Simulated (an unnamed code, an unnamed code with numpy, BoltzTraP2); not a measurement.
# RbCuBr2 (invented, CuAu-ordered zincblende type): deformation potentials from strained cells, part 2 of 2

Wanted: volume and shear deformation potentials of RbCuBr2 (invented, CuAu-ordered zincblende type), with elastic constants from the same runs. The cell was relaxed beforehand at this level; its volume lies 14.5 % under that of the starting entry.

unnamed code; DFT PBEsol, scalar-relativistic, plane waves, PAW.

So far. Step 5 (Strained cell: uniform, -0.5 %): The pressure is 0.36 GPa.

**8. Strained cell: along z, +0.5 %**

A stretch along z gives the potentials and stresses for that axis.

The cell differs from the one that the last finished run ended in (a 4.371 → 4.393 Å, c 7.002 → 7.038 Å).

input.yaml

```yaml
crystal:
  lattice:
    - [4.393447205, 0.0, 0.0]
    - [0.0, 4.393447205, 0.0]
    - [0.0, 0.0, 7.0375048936]
  atoms:
    - { symbol: Rb, position: [0.0, 0.0, 0.0] }
    - { symbol: Cu, position: [0.5, 0.5, 0.5] }
    - { symbol: Br, position: [0.0, 0.5, 0.3381170571] }
    - { symbol: Br, position: [0.5, 0.0, 0.6618829429] }
kpoints:
  mp_grid: { grid: [6, 6, 4] }
hamiltonian:
  xc: pbesol
scf:
  occupations: { method: gaussian, width: 0.01 }
  n_extra_bands: 7
output:
  forces: true
  stress: true
  eigenvalues: true
  eigenstates:
    kpoints:
      - [0.0, 0.0, 0.0]
      - [-0.108710713, -0.108645133, 0.0]
      - [-0.108710713, 0.108645133, 0.0]
  write_potential: true
  volumetric_format: npy
relax:
  adjacent_minimum: "off"
  f_tol: 0.002
  max_steps: 30
```

On the command line:

```bash
$ dft run input.yaml --threads 2 --pin off --max-ram 5120MiB --backend cpu --events-out ev --progress --plain --runs-dir out
```

Numbers of over 12 decimals in the logs are rounded to 6 here.

What it wrote:

```text
[...]
Crystal: 4 atoms, lattice volume = 135.841 Å³
Basis set: ecut = 420 eV, 2663 PW (Γ), exchange–correlation on 60×60×96 points (8 copies of the dense FFT grid, shifted against one another)
Bands: 28, of which v1, the nominal top of the filled ones, is band 21 counted from 1 (20 counted from 0)
Symmetry: 8 space group operations
[...]
k-point 29: bands = [... 17 lower, 2.8980, 2.8980, 3.3542, 3.4859, 7.8179, 8.1066, 8.1066, 9.6578, ... 3 higher]
--- Relaxed structure (2 steps of the walk, 2 accepted, 0 SCFs on fresh bases) ---
  F+E_penalty+E_count = -15282.09138829 eV   max|allowed force component| = 1.108e-3 eV/Å
  atoms:
    - { symbol: Rb, position: [0, 0.0, 0] }
    - { symbol: Cu, position: [0.5, 0.5, 0.500000] }
    - { symbol: Br, position: [0, 0.5, 0.337989] }
    - { symbol: Br, position: [0.5, 0.0, 0.662011] }
[key lines of the parts left out:]
SCF converged after 5 iterations
Free energy (F): -15282.091388 eV
Fermi energy:    4.509855 eV
P = ⅓ Tr σ = -0.1304 GPa (-1.304 kbar)
```

Run time: 5.9 s. Hardware: 2 threads of Intel Xeon 6975P-C (Granite Rapids), shared host; peak memory 0.49 GiB; 11 s of CPU time.

From the run's Fermi level; bands 1 to 21 are filled. Levels at the listed points:

```tsv
k1	k2	k3	band 19 (eV)	band 20 (eV)	band 21 (eV)	band 22 (eV)	band 23 (eV)	band 24 (eV)
0	0	0	-0.6465	-0.6465	-0.6027	0.5511	2.509	3.823
-0.1087	-0.1086	0	-0.8842	-0.7985	-0.5196	1.063	2.839	3.889
-0.1087	0.1086	0	-0.8842	-0.7985	-0.5196	1.063	2.839	3.889
```

**9. Strained cell: along z, -0.5 %**

The same strain reversed: the difference of the two runs gives the linear term.

The cell differs from the one that the last finished run ended in (c 7.038 → 6.967 Å).

Edit input.yaml of step 8 so:

```diff
@@ -4,3 +4,3 @@
     - [0.0, 4.393447205, 0.0]
-    - [0.0, 0.0, 7.0375048936]
+    - [0.0, 0.0, 6.9674799693]
   atoms:
```

What it wrote:

```text
[...]
Crystal: 4 atoms, lattice volume = 134.489 Å³
Basis set: ecut = 420 eV, 2663 PW (Γ), exchange–correlation on 60×60×96 points (8 copies of the dense FFT grid, shifted against one another)
Bands: 28, of which v1, the nominal top of the filled ones, is band 21 counted from 1 (20 counted from 0)
Symmetry: 8 space group operations
[...]
k-point 29: bands = [... 17 lower, 2.9447, 2.9447, 3.4157, 3.5472, 7.9370, 8.1981, 8.1981, 9.8078, ... 3 higher]
--- Relaxed structure (2 steps of the walk, 2 accepted, 0 SCFs on fresh bases) ---
  F+E_penalty+E_count = -15282.09137005 eV   max|allowed force component| = 1.063e-3 eV/Å
  atoms:
    - { symbol: Rb, position: [0, 0.0, 0] }
    - { symbol: Cu, position: [0.5, 0.5, 0.500000] }
    - { symbol: Br, position: [0, 0.5, 0.338243] }
    - { symbol: Br, position: [0.5, 0.0, 0.661757] }
[key lines of the parts left out:]
SCF converged after 5 iterations
Free energy (F): -15282.091370 eV
Fermi energy:    4.594053 eV
P = ⅓ Tr σ = 0.1350 GPa (1.350 kbar)
```

The job ended after 5.3 s (2 threads; peak memory 0.49 GiB).

From the run's Fermi level; bands 1 to 21 are filled. Levels at the listed points:

```tsv
k1	k2	k3	band 19 (eV)	band 20 (eV)	band 21 (eV)	band 22 (eV)	band 23 (eV)	band 24 (eV)
0	0	0	-0.672	-0.672	-0.6209	0.5589	2.491	3.857
-0.1087	-0.1086	0	-0.915	-0.8262	-0.531	1.073	2.82	3.934
-0.1087	0.1086	0	-0.915	-0.8262	-0.531	1.073	2.82	3.934
```

**10. Deformation potentials**

Levels of different cells share no zero. Differences between bands need none; single edges are taken against the potential at the nuclei and a deep semicore band.

This step: DFT PBEsol, scalar-relativistic, plane waves, PAW (unnamed code with numpy post-processing).

Numbers from this step:

- modulus for uniform scaling (Voigt): 23.4 GPa
- conduction volume potential: -3.023 eV, from the deepest semicore band
- valence volume potential: -1.659 eV, from the deepest semicore band
- longitudinal constants: 31.9, 31.9, 35.3 GPa, along x, y and z of the run's Cartesian frame, ions relaxed
- effective acoustic potentials: 3.47, 1.9 eV, electrons and holes, as the scattering model takes them: the volume part, with a shear part where a uniaxial potential or b and d were obtained; below cubic symmetry the r.m.s. over the strain directions that were run, each counted once
- bulk modulus: 21.4 GPa
- volume deformation potential of the gap: -1.363 eV, dE_gap/dlnV
- pressure coefficient of the gap: 47.6 meV/GPa

Central differences at +-0.005; hydro per unit volume strain; mean over a degenerate set; potential at the nuclei: smooth potential under a Gaussian of 0.2 Å, mean over atoms; neither reference gives absolute potentials. Deformation, by row:

```tsv
strain	band	point	kx (Å⁻¹)	ky (Å⁻¹)	kz (Å⁻¹)	dE/d(strain), from the electrostatic potential at the nuclei (eV)	the same from the deepest semicore band (eV)	lowest branch less the mean (eV)	highest branch less the mean (eV)
hydro	conduction	Γ	0	0	0	-1.887	-3.023	-	-
hydro	valence	Γ-M 0.22	-0.155	-0.155	0	-0.523	-1.659	-	-
xx	conduction	Γ	0	0	0	-1.954	-2.379	-	-
xx	valence	Γ-M 0.22	-0.155	-0.155	0	-0.842	-1.266	-	-
zz	conduction	Γ	0	0	0	-1.721	-4.287	-	-
zz	valence	Γ-M 0.22	-0.155	-0.155	0	0.197	-2.368	-	-
```

One per cent more volume, by uniform scaling, moves the gap of 1.08 eV by -14 meV.

**11. Outcome**

```yaml
modulus_for_uniform_scaling_voigt: 23.4 GPa
conduction_volume_potential: -3.023 eV, from the deepest semicore band
valence_volume_potential: -1.659 eV, from the deepest semicore band
longitudinal_constants: 31.9, 31.9, 35.3 GPa, along x, y and z of the run's Cartesian frame, ions relaxed
effective_acoustic_potentials: 3.47, 1.9 eV, electrons and holes, as the scattering model takes them: the volume part, with a shear part where a uniaxial potential or b and d were obtained; below cubic symmetry the r.m.s. over the strain directions that were run, each counted once
bulk_modulus: 21.4 GPa
volume_deformation_potential_of_the_gap: -1.363 eV, dE_gap/dlnV
pressure_coefficient_of_the_gap: 47.6 meV/GPa
```

The gap changes by -1.36 eV per unit of uniform volume strain, and by 48 meV per GPa of hydrostatic pressure. Uniform shrinking of the cell opens the gap. Pressure strains the axes unevenly, so the pressure coefficient follows from the strain along each axis and is not the volume potential over the bulk modulus. Differences between bands need no reference. Shifts of a single edge depend on the reference, and neither one used here is absolute. Spin–orbit coupling is left out, which can shift and split bands of the heavier elements. The structure was built on a prototype and is not known to exist; its stability against other structures was not tested. Below cubic symmetry pressure strains the axes unequally, so the pressure coefficient is built from the potentials along the axes and differs from −a/B.

[Launcher and loader lines and one remark on files are left out of these logs.]

[Logs are printed without paths, hosts, clocks, repeated set-up lines and the standing remarks that a program may print on its own settings, such as how far it seeks lower states.]

[Hosts, paths, dates, database ids (printed as entryN), source tags and the programs' standing remarks are cut or masked in the printed files.]
